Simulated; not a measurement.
# What other settings do to the phonons of Mo2CO2 monolayer, part 2 of 2

Which inputs matter for the phonons of Mo2CO2 monolayer, and which break the run?

DFT PBE, scalar-relativistic, plane waves, PAW; PAW set soft_1.

So far, highest frequency on the path or at a solved wavevector (cm⁻¹): step 3 (response at finite wavevector) 742.

## 4. Test: SCF threshold 1e-05 eV

The change under test: SCF threshold 1e-05 eV. Left out, the threshold of a response run is 1e-10 eV or tighter, since second derivatives need a tighter ground state than energies do; the typed value is looser. Against the base run the input also has a 2×2×1 q mesh, a 18×18×1 k mesh and a cap on SCF iterations.

input.yaml reads:

```yaml
crystal:
  lattice:
    - [3.0933938177, 0.0, 0.0]
    - [-1.5466969089, 2.67895763, 0.0]
    - [0.0, 0.0, 32.6]
  atoms:
    - { symbol: C, position: [0.0, 0.0, 0.3067484663] }
    - { symbol: Mo, position: [0.3333333333, 0.6666666667, 0.3409941963] }
    - { symbol: Mo, position: [0.6666666667, 0.3333333333, 0.2725027363] }
    - { symbol: O, position: [0.6666666667, 0.3333333333, 0.3752807339] }
    - { symbol: O, position: [0.3333333333, 0.6666666667, 0.2382161987] }
  periodic: [true, true, false]
kpoints:
  mp_grid: { grid: [18, 18, 1] }
hamiltonian:
  xc: pbe
  pseudopotentials: { kind: paw, paw: { folder: soft_1 } }
scf:
  occupations: { method: methfessel_paxton, width: 0.2 }
  max_iter: 50
  convergence: { dr2_threshold: 1.0e-05 }
output:
  eigenvalues: true
phonons:
  method: dfpt
  qmesh: [2, 2, 1]
  temperatures: { t_max: 1000, t_step: 50 }
  qpath:
    path:
      - [0.0, 0.0, 0.0]
      - [0.5, 0.0, 0.0]
      - [0.33333333, 0.33333333, 0.0]
      - [0.0, 0.0, 0.0]
    npoints: 10
```

Started as:

```bash
$ dft run input.yaml --threads 4 --pin off --max-ram 16384MiB --backend cpu --events-out ev --progress --plain --runs-dir out
```

Numbers of over 12 decimals in the logs are rounded to 6 here.

Log:

```text
Warning: crystal.symmetry: narrowed to the stabiliser of the run's FFT grids — unitary ops 12 → 6. A phonons.method: dfpt run fills in the rows of the dynamical matrix that it does not solve by its symmetry operations, which is exact only for operations that map its FFT grids onto themselves: filled in by any other, the frequencies could depend on the order in which like atoms are typed, or, by more than the grids' own error, on where the crystal sits among the grids' points. Excluded: 6 operations. The run can therefore solve more perturbations, solve them on more k-points, or both, and cost more. [rest of the remark cut]
Engine: dft, aarch64-unknown-linux-gnu
Pseudopotentials: kind: paw
Pseudopotential: C, paw, valence charge 4, recommended cutoff 420 eV (normal), soft_1/C.paw
Pseudopotential: Mo, paw, valence charge 14, recommended cutoff 420 eV (normal), soft_1/Mo.paw
Pseudopotential: O, paw, valence charge 6, recommended cutoff 420 eV (normal), soft_1/O.paw
Functional definition: PBE
  parameter kappa = 0.804
  parameter beta = 0.066725
  exchange = pbe_x(kappa = kappa, mu = beta*pi^2/3)
  correlation = pbe_c(beta = beta)
Crystal: 5 atoms, lattice volume = 270.159 Å³
Basis set: ecut = 420 eV, 5257 PW (Γ), exchange–correlation on 48×48×450 points (8 copies of the dense FFT grid, shifted against one another)
Bands: 27, of which v1, the nominal top of the filled ones, is band 22 counted from 1 (21 counted from 0)
Symmetry: 12 space group operations
k-points: 37 of 324 (irreducible under 6 space group operations, time reversal used)
Non-local potential: C, projectors of the file, l = 0: 2, l = 1: 2, l = 2: 1
Non-local potential: Mo, projectors of the file, l = 0: 3, l = 1: 2, l = 2: 2, l = 3: 1
Non-local potential: O, projectors of the file, l = 0: 2, l = 1: 2, l = 2: 1
PAW form: soft (Blöchl's): semilocal exchange-correlation on the pseudo side does not see the compensation charge
PAW one-centre angular grid: C, 110 points (default); XC on 64 Gauss nodes
PAW one-centre angular grid: Mo, 590 points (default); XC on 64 Gauss nodes
PAW one-centre angular grid: O, 110 points (default); XC on 64 Gauss nodes
Initial density: superposition of atomic densities (neutral atoms: chi_scale 0, normalization atom)
Initial wavefunctions: pseudopotential atomic-orbital guess
Functional: x = pbe(κ = 0.804, μ = 0.219515), c = pbe(β = 0.066725)
SCF iter   1: F=—  HF=-11307.326575 eV  |F-HF|=—  |Δ(HF+E_count)|=         —  Δρ=1.07e-1  dr2=3.91e1  ethr=3.10e-3  ⟨swp⟩=12.1  Hψ=7595  notcnv=0
preconditioner: auto → LDOS  [metal: Δε(μ)=0.080 eV  Ē_g=10.936 eV  σ=0.200 eV  W_gap=0.33  n_scr=20 (ndim 8)  ℏωp=12.0 eV  f_vac=0.768  D(μ)=1.40/eV (n_scr^D=10)  β→1.0]
SCF iter   2: F=—  HF=-11309.466604 eV  |F-HF|=—  |Δ(HF+E_count)|=    2.14e0  S|Δr|=    0.00e0  Δρ=1.82e-1  dr2=1.14e2  ethr=3.10e-3  ⟨swp⟩=6.2  Hψ=4269  notcnv=0  defer=4  recentre
SCF iter   3: F=—  HF=-11298.526197 eV  |F-HF|=—  |Δ(HF+E_count)|=    1.09e1  S|Δr|=    0.00e0  Δρ=3.57e-2  dr2=5.05e0  ethr=3.10e-3  ⟨swp⟩=5.6  Hψ=3963  notcnv=0
SCF iter   4: F=—  HF=-11297.522720 eV  |F-HF|=—  |Δ(HF+E_count)|=    1.00e0  S|Δr|=    0.00e0  Δρ=1.07e-2  dr2=4.02e-1  ethr=3.10e-3  ⟨swp⟩=3.5  Hψ=2611  notcnv=0
SCF iter   5: F=—  HF=-11297.476594 eV  |F-HF|=—  |Δ(HF+E_count)|=   4.61e-2  S|Δr|=    0.00e0  Δρ=2.95e-3  dr2=6.12e-2  ethr=9.15e-4  ⟨swp⟩=2.6  Hψ=2077  notcnv=0
SCF iter   6: F=—  HF=-11297.466022 eV  |F-HF|=—  |Δ(HF+E_count)|=   1.06e-2  S|Δr|=    0.00e0  Δρ=1.60e-3  dr2=9.10e-3  ethr=1.39e-4  ⟨swp⟩=3.9  Hψ=2182  notcnv=0
SCF iter   7: F=—  HF=-11297.464346 eV  |F-HF|=—  |Δ(HF+E_count)|=   1.68e-3  S|Δr|=    0.00e0  Δρ=9.80e-5  dr2=1.70e-5  ethr=2.07e-5  ⟨swp⟩=3.8  Hψ=2420  notcnv=0
SCF iter   8: F=—  HF=-11297.464394 eV  |F-HF|=—  |Δ(HF+E_count)|=   4.83e-5  S|Δr|=    0.00e0  Δρ=7.48e-5  dr2=1.66e-5  ethr=2.27e-8  ⟨swp⟩=30.0  Hψ=18115  notcnv=0
SCF iter   9: F=-11297.464393 eV  HF=-11297.464393 eV  |F-HF|=1.50e-7  |Δ(HF+E_count)|=   1.40e-6  S|Δr|=    0.00e0  Δρ=1.60e-5  dr2=9.85e-7  ethr=2.27e-8  ⟨swp⟩=18.4  Hψ=13675  notcnv=0
SCF 1 converged in 9 iterations: F = -11297.464393 eV  dr2 = 9.85e-7
[...]
phonons: the bands overlap, so this run is a metal and interpolates without the dipole-dipole term. If the crystal is really an insulator or semiconductor, its LO-TO splitting is missing
NSCF: frozen V_eff on 37 k-points
NSCF: frozen V_eff on 91 k-points
DFPT response loops at q = (0, 0, 0) (fractional): preconditioner auto → none (partly filled bands, converged f_vac=0.778); β = 0.50; Broyden in place of MSR1
NSCF: frozen V_eff on 182 k-points
DFPT response loops at q = (0, -0.5, 0) (fractional): mixed as the last ones told, above
```

It took 5.5 min on 4 threads of Arm Neoverse V1, shared host; peak memory 1.9 GiB.

The run was cut off at the time limit after its SCF cycle had converged; no result of it is taken.

The program's message: “Warning: r”

The fault put into the input: an SCF threshold too loose for phonons.

## 5. Test: Gaussian smearing 0.01 eV

The change under test: Gaussian smearing 0.01 eV. Smearing changes how the states near the Fermi level or the gap screen a displacement. Against the base run the input also has a 2×2×1 q mesh and a 18×18×1 k mesh.

input.yaml: that of step 4 with these lines changed.

```diff
@@ -18,5 +18,3 @@
 scf:
-  occupations: { method: methfessel_paxton, width: 0.2 }
-  max_iter: 50
-  convergence: { dr2_threshold: 1.0e-05 }
+  occupations: { method: gaussian, width: 0.01 }
 output:
```

Log:

```text
Warning: crystal.symmetry: narrowed to the stabiliser of the run's FFT grids — unitary ops 12 → 6. A phonons.method: dfpt run fills in the rows of the dynamical matrix that it does not solve by its symmetry operations, which is exact only for operations that map its FFT grids onto themselves: filled in by any other, the frequencies could depend on the order in which like atoms are typed, or, by more than the grids' own error, on where the crystal sits among the grids' points. Excluded: 6 operations. The run can therefore solve more perturbations, solve them on more k-points, or both, and cost more. [rest of the remark cut]
Engine: dft, aarch64-unknown-linux-gnu
Pseudopotentials: kind: paw
Pseudopotential: C, paw, valence charge 4, recommended cutoff 420 eV (normal), soft_1/C.paw
Pseudopotential: Mo, paw, valence charge 14, recommended cutoff 420 eV (normal), soft_1/Mo.paw
Pseudopotential: O, paw, valence charge 6, recommended cutoff 420 eV (normal), soft_1/O.paw
Functional definition: PBE
  parameter kappa = 0.804
  parameter beta = 0.066725
  exchange = pbe_x(kappa = kappa, mu = beta*pi^2/3)
  correlation = pbe_c(beta = beta)
Crystal: 5 atoms, lattice volume = 270.159 Å³
Basis set: ecut = 420 eV, 5257 PW (Γ), exchange–correlation on 48×48×450 points (8 copies of the dense FFT grid, shifted against one another)
Bands: 27, of which v1, the nominal top of the filled ones, is band 22 counted from 1 (21 counted from 0)
Symmetry: 12 space group operations
k-points: 37 of 324 (irreducible under 6 space group operations, time reversal used)
Non-local potential: C, projectors of the file, l = 0: 2, l = 1: 2, l = 2: 1
Non-local potential: Mo, projectors of the file, l = 0: 3, l = 1: 2, l = 2: 2, l = 3: 1
Non-local potential: O, projectors of the file, l = 0: 2, l = 1: 2, l = 2: 1
PAW form: soft (Blöchl's): semilocal exchange-correlation on the pseudo side does not see the compensation charge
PAW one-centre angular grid: C, 110 points (default); XC on 64 Gauss nodes
PAW one-centre angular grid: Mo, 590 points (default); XC on 64 Gauss nodes
PAW one-centre angular grid: O, 110 points (default); XC on 64 Gauss nodes
Initial density: superposition of atomic densities (neutral atoms: chi_scale 0, normalization atom)
Initial wavefunctions: pseudopotential atomic-orbital guess
Functional: x = pbe(κ = 0.804, μ = 0.219515), c = pbe(β = 0.066725)
SCF iter   1: F=—  HF=-11307.325302 eV  |F-HF|=—  |Δ(HF+E_count)|=         —  Δρ=1.07e-1  dr2=3.91e1  ethr=3.10e-3  ⟨swp⟩=15.2  Hψ=8103  notcnv=0
preconditioner: auto → LDOS  [insulator: Δε(μ)=0.080 eV  Ē_g=10.936 eV  σ=0.010 eV  W_gap=0.58  n_scr=20 (ndim 8)  ℏωp=12.0 eV  f_vac=0.768  D(μ)=5.35/eV (n_scr^D=18)  ε∞_Penn≈2.2  β→1.0]
SCF iter   2: F=—  HF=-11298.434168 eV  |F-HF|=—  |Δ(HF+E_count)|=    8.89e0  Δρ=4.22e-2  dr2=4.43e0  ethr=3.10e-3  ⟨swp⟩=5.6  Hψ=3576  notcnv=0  defer=27
SCF iter   3: F=—  HF=-11298.096173 eV  |F-HF|=—  |Δ(HF+E_count)|=   3.38e-1  Δρ=2.26e-2  dr2=1.85e0  ethr=3.10e-3  ⟨swp⟩=6.1  Hψ=3731  notcnv=0  defer=28
SCF iter   4: F=—  HF=-11297.466024 eV  |F-HF|=—  |Δ(HF+E_count)|=   6.30e-1  Δρ=4.34e-3  dr2=3.23e-2  ethr=3.10e-3  ⟨swp⟩=4.1  Hψ=2713  notcnv=0  defer=26
SCF iter   5: F=—  HF=-11297.466910 eV  |F-HF|=—  |Δ(HF+E_count)|=   8.86e-4  Δρ=8.65e-4  dr2=2.12e-3  ethr=7.34e-5  ⟨swp⟩=3.7  Hψ=2921  notcnv=0  defer=29
SCF iter   6: F=—  HF=-11297.467171 eV  |F-HF|=—  |Δ(HF+E_count)|=   2.61e-4  Δρ=4.89e-4  dr2=7.94e-4  ethr=4.81e-6  ⟨swp⟩=4.0  Hψ=2540  notcnv=0  defer=29
SCF iter   7: F=—  HF=-11297.467107 eV  |F-HF|=—  |Δ(HF+E_count)|=   6.40e-5  Δρ=1.80e-4  dr2=1.11e-4  ethr=1.81e-6  ⟨swp⟩=3.0  Hψ=1792  notcnv=0  defer=29
SCF iter   8: F=—  HF=-11297.467101 eV  |F-HF|=—  |Δ(HF+E_count)|=   5.99e-6  Δρ=4.20e-5  dr2=7.84e-6  ethr=2.53e-7  ⟨swp⟩=3.8  Hψ=2021  notcnv=0  defer=29
SCF iter   9: F=—  HF=-11297.467106 eV  |F-HF|=—  |Δ(HF+E_count)|=   5.28e-6  Δρ=1.06e-5  dr2=2.31e-7  ethr=1.78e-8  ⟨swp⟩=3.3  Hψ=2216  notcnv=0  defer=28
SCF iter  10: F=—  HF=-11297.467102 eV  |F-HF|=—  |Δ(HF+E_count)|=   4.67e-6  Δρ=6.33e-6  dr2=1.22e-7  ethr=5.24e-10  ⟨swp⟩=3.8  Hψ=2554  notcnv=0  defer=28
SCF iter  11: F=—  HF=-11297.467102 eV  |F-HF|=—  |Δ(HF+E_count)|=   2.54e-8  Δρ=2.14e-6  dr2=1.32e-8  ethr=2.77e-10  ⟨swp⟩=3.4  Hψ=2049  notcnv=0  defer=28
SCF iter  12: F=—  HF=-11297.467102 eV  |F-HF|=—  |Δ(HF+E_count)|=   2.98e-9  Δρ=3.66e-7  dr2=2.68e-10  ethr=2.99e-11  ⟨swp⟩=3.2  Hψ=2208  notcnv=0  defer=28
SCF iter  13: F=—  HF=-11297.467102 eV  |F-HF|=—  |Δ(HF+E_count)|=  2.55e-11  Δρ=9.51e-8  dr2=1.51e-11  ethr=1.00e-12  ⟨swp⟩=4.0  Hψ=2520  notcnv=0  defer=28
SCF iter  14: F=-11297.467102 eV  HF=-11297.467102 eV  |F-HF|=2.91e-11  |Δ(HF+E_count)|=  1.02e-10  Δρ=2.05e-8  dr2=7.64e-13  ethr=1.00e-12  ⟨swp⟩=20.8  Hψ=8475  notcnv=0
SCF 1 converged in 14 iterations: F = -11297.467102 eV  dr2 = 7.64e-13
[...]
phonons: the bands overlap, so this run is a metal and interpolates without the dipole-dipole term. If the crystal is really an insulator or semiconductor, its LO-TO splitting is missing
NSCF: frozen V_eff on 37 k-points
NSCF: frozen V_eff on 91 k-points
DFPT response loops at q = (0, 0, 0) (fractional): preconditioner auto → none (partly filled bands, converged f_vac=0.778); β = 0.50; Broyden in place of MSR1
NSCF: frozen V_eff on 182 k-points
DFPT response loops at q = (0, -0.5, 0) (fractional): mixed as the last ones told, above
```

The job ended after 5.5 min (4 threads; peak memory 1.9 GiB).

The run was cut off at the time limit after its SCF cycle had converged; no result of it is taken.

The program's message: “Warning: r”

## 6. Test: Fermi-Dirac smearing 0.25 eV

The change under test: Fermi-Dirac smearing 0.25 eV. Smearing changes how the states near the Fermi level or the gap screen a displacement. Against the base run the input also has a 2×2×1 q mesh and a 18×18×1 k mesh.

input.yaml: that of step 5 with these lines changed.

```diff
@@ -18,3 +18,3 @@
 scf:
-  occupations: { method: gaussian, width: 0.01 }
+  occupations: { method: fermi_dirac, width: 0.25 }
 output:
```

Log:

```text
Warning: crystal.symmetry: narrowed to the stabiliser of the run's FFT grids — unitary ops 12 → 6. A phonons.method: dfpt run fills in the rows of the dynamical matrix that it does not solve by its symmetry operations, which is exact only for operations that map its FFT grids onto themselves: filled in by any other, the frequencies could depend on the order in which like atoms are typed, or, by more than the grids' own error, on where the crystal sits among the grids' points. Excluded: 6 operations. The run can therefore solve more perturbations, solve them on more k-points, or both, and cost more. [rest of the remark cut]
band count auto-derived: 31 (N_el = 44.0; filled up to band 22; 27 by the electrons, moments and atoms)
Engine: dft, aarch64-unknown-linux-gnu
Pseudopotentials: kind: paw
Pseudopotential: C, paw, valence charge 4, recommended cutoff 420 eV (normal), soft_1/C.paw
Pseudopotential: Mo, paw, valence charge 14, recommended cutoff 420 eV (normal), soft_1/Mo.paw
Pseudopotential: O, paw, valence charge 6, recommended cutoff 420 eV (normal), soft_1/O.paw
Functional definition: PBE
  parameter kappa = 0.804
  parameter beta = 0.066725
  exchange = pbe_x(kappa = kappa, mu = beta*pi^2/3)
  correlation = pbe_c(beta = beta)
Crystal: 5 atoms, lattice volume = 270.159 Å³
Basis set: ecut = 420 eV, 5257 PW (Γ), exchange–correlation on 48×48×450 points (8 copies of the dense FFT grid, shifted against one another)
Bands: 31, of which v1, the nominal top of the filled ones, is band 22 counted from 1 (21 counted from 0)
Symmetry: 12 space group operations
k-points: 37 of 324 (irreducible under 6 space group operations, time reversal used)
Non-local potential: C, projectors of the file, l = 0: 2, l = 1: 2, l = 2: 1
Non-local potential: Mo, projectors of the file, l = 0: 3, l = 1: 2, l = 2: 2, l = 3: 1
Non-local potential: O, projectors of the file, l = 0: 2, l = 1: 2, l = 2: 1
PAW form: soft (Blöchl's): semilocal exchange-correlation on the pseudo side does not see the compensation charge
PAW one-centre angular grid: C, 110 points (default); XC on 64 Gauss nodes
PAW one-centre angular grid: Mo, 590 points (default); XC on 64 Gauss nodes
PAW one-centre angular grid: O, 110 points (default); XC on 64 Gauss nodes
Initial density: superposition of atomic densities (neutral atoms: chi_scale 0, normalization atom)
Initial wavefunctions: pseudopotential atomic-orbital guess
Functional: x = pbe(κ = 0.804, μ = 0.219515), c = pbe(β = 0.066725)
SCF iter   1: F=—  HF=-11307.456185 eV  |F-HF|=—  |Δ(HF+E_count)|=         —  Δρ=1.07e-1  dr2=3.89e1  ethr=3.10e-3  ⟨swp⟩=11.7  Hψ=8809  notcnv=0
preconditioner: auto → LDOS  [metal: Δε(μ)=0.006 eV  Ē_g=12.541 eV  σ=0.250 eV  W_gap=0.01  n_scr=20 (ndim 8)  ℏωp=12.0 eV  f_vac=0.768  D(μ)=1.27/eV (n_scr^D=8)  β→1.0]
SCF iter   2: F=—  HF=-11312.903406 eV  |F-HF|=—  |Δ(HF+E_count)|=    5.45e0  Δρ=2.02e-1  dr2=1.45e2  ethr=3.10e-3  ⟨swp⟩=7.1  Hψ=5340  notcnv=0  defer=1  recentre
SCF iter   3: F=—  HF=-11298.833203 eV  |F-HF|=—  |Δ(HF+E_count)|=    1.41e1  Δρ=3.68e-2  dr2=5.41e0  ethr=3.10e-3  ⟨swp⟩=6.0  Hψ=4579  notcnv=0
SCF iter   4: F=—  HF=-11297.789622 eV  |F-HF|=—  |Δ(HF+E_count)|=    1.04e0  Δρ=1.17e-2  dr2=5.39e-1  ethr=3.10e-3  ⟨swp⟩=3.8  Hψ=3011  notcnv=0
SCF iter   5: F=—  HF=-11297.719484 eV  |F-HF|=—  |Δ(HF+E_count)|=   7.01e-2  Δρ=4.58e-3  dr2=1.20e-1  ethr=1.23e-3  ⟨swp⟩=1.7  Hψ=1673  notcnv=0
SCF iter   6: F=—  HF=-11297.707594 eV  |F-HF|=—  |Δ(HF+E_count)|=   1.19e-2  Δρ=1.47e-3  dr2=1.33e-2  ethr=2.72e-4  ⟨swp⟩=2.9  Hψ=1961  notcnv=0
SCF iter   7: F=—  HF=-11297.706081 eV  |F-HF|=—  |Δ(HF+E_count)|=   1.51e-3  Δρ=6.55e-4  dr2=2.03e-3  ethr=3.03e-5  ⟨swp⟩=3.7  Hψ=2898  notcnv=0
SCF iter   8: F=—  HF=-11297.705557 eV  |F-HF|=—  |Δ(HF+E_count)|=   5.24e-4  Δρ=1.83e-4  dr2=2.02e-4  ethr=4.62e-6  ⟨swp⟩=3.5  Hψ=2449  notcnv=0
SCF iter   9: F=—  HF=-11297.705531 eV  |F-HF|=—  |Δ(HF+E_count)|=   2.61e-5  Δρ=1.00e-4  dr2=5.08e-5  ethr=4.59e-7  ⟨swp⟩=3.4  Hψ=2672  notcnv=0
SCF iter  10: F=—  HF=-11297.705531 eV  |F-HF|=—  |Δ(HF+E_count)|=   3.09e-7  Δρ=2.90e-5  dr2=1.88e-6  ethr=1.15e-7  ⟨swp⟩=2.6  Hψ=1884  notcnv=0
SCF iter  11: F=—  HF=-11297.705526 eV  |F-HF|=—  |Δ(HF+E_count)|=   5.53e-6  Δρ=8.69e-6  dr2=1.92e-7  ethr=4.28e-9  ⟨swp⟩=4.0  Hψ=3141  notcnv=0
SCF iter  12: F=—  HF=-11297.705526 eV  |F-HF|=—  |Δ(HF+E_count)|=   1.48e-8  Δρ=1.78e-6  dr2=7.62e-9  ethr=4.36e-10  ⟨swp⟩=3.2  Hψ=2456  notcnv=0
SCF iter  13: F=—  HF=-11297.705526 eV  |F-HF|=—  |Δ(HF+E_count)|=   2.81e-9  Δρ=3.83e-7  dr2=3.55e-10  ethr=1.73e-11  ⟨swp⟩=4.8  Hψ=3269  notcnv=0
SCF iter  14: F=-11297.705526 eV  HF=-11297.705526 eV  |F-HF|=3.46e-11  |Δ(HF+E_count)|=  7.46e-11  Δρ=4.40e-8  dr2=5.23e-12  ethr=1.00e-12  ⟨swp⟩=19.2  Hψ=12000  notcnv=0
SCF 1 converged in 14 iterations: F = -11297.705526 eV  dr2 = 5.23e-12
[...]
phonons: the bands overlap, so this run is a metal and interpolates without the dipole-dipole term. If the crystal is really an insulator or semiconductor, its LO-TO splitting is missing
NSCF: frozen V_eff on 37 k-points
NSCF: frozen V_eff on 91 k-points
DFPT response loops at q = (0, 0, 0) (fractional): preconditioner auto → none (partly filled bands, converged f_vac=0.778); β = 0.50; Broyden in place of MSR1
NSCF: frozen V_eff on 182 k-points
DFPT response loops at q = (0, -0.5, 0) (fractional): mixed as the last ones told, above
```

Run time: 5.5 min. Hardware: 4 threads; peak memory 2.1 GiB.

The run was cut off at the time limit after its SCF cycle had converged; no result of it is taken.

The program's message: “Warning: r”

## 7. What came out

* highest optical mode at the zone centre (no LO-TO term), base: 732 cm⁻¹
* lowest optical zone-centre mode, base: 150 cm⁻¹

With SCF threshold 1e-05 eV the run was stopped at its time limit after 329 s, which says nothing on the setting. With Gaussian smearing 0.01 eV the run was stopped at its time limit after 329 s, which says nothing on the setting. With Fermi-Dirac smearing 0.25 eV the run was stopped at its time limit after 329 s, which says nothing on the setting. The base run itself has imaginary modes: it ran to its end, but the structure is not a minimum. With no gap, or one that is small against the smearing, the frequencies hang on the k mesh and the smearing, most of all near Kohn anomalies. In a sheet or slab the interpolated bending branch near Γ is rough, since the rotational sum rule isn't imposed. The starting cell was built on a prototype and not taken from a measurement. These are harmonic frequencies at zero temperature: anharmonic shifts, linewidths and thermal expansion are left out.

[Logs are printed without paths, hosts, clocks, repeated set-up lines and the standing remarks that a program may print on its own settings, such as how far it seeks lower states.]

[Hosts, paths, dates, database ids (printed as entryN), source tags and the programs' standing remarks are cut or masked in the printed files.]
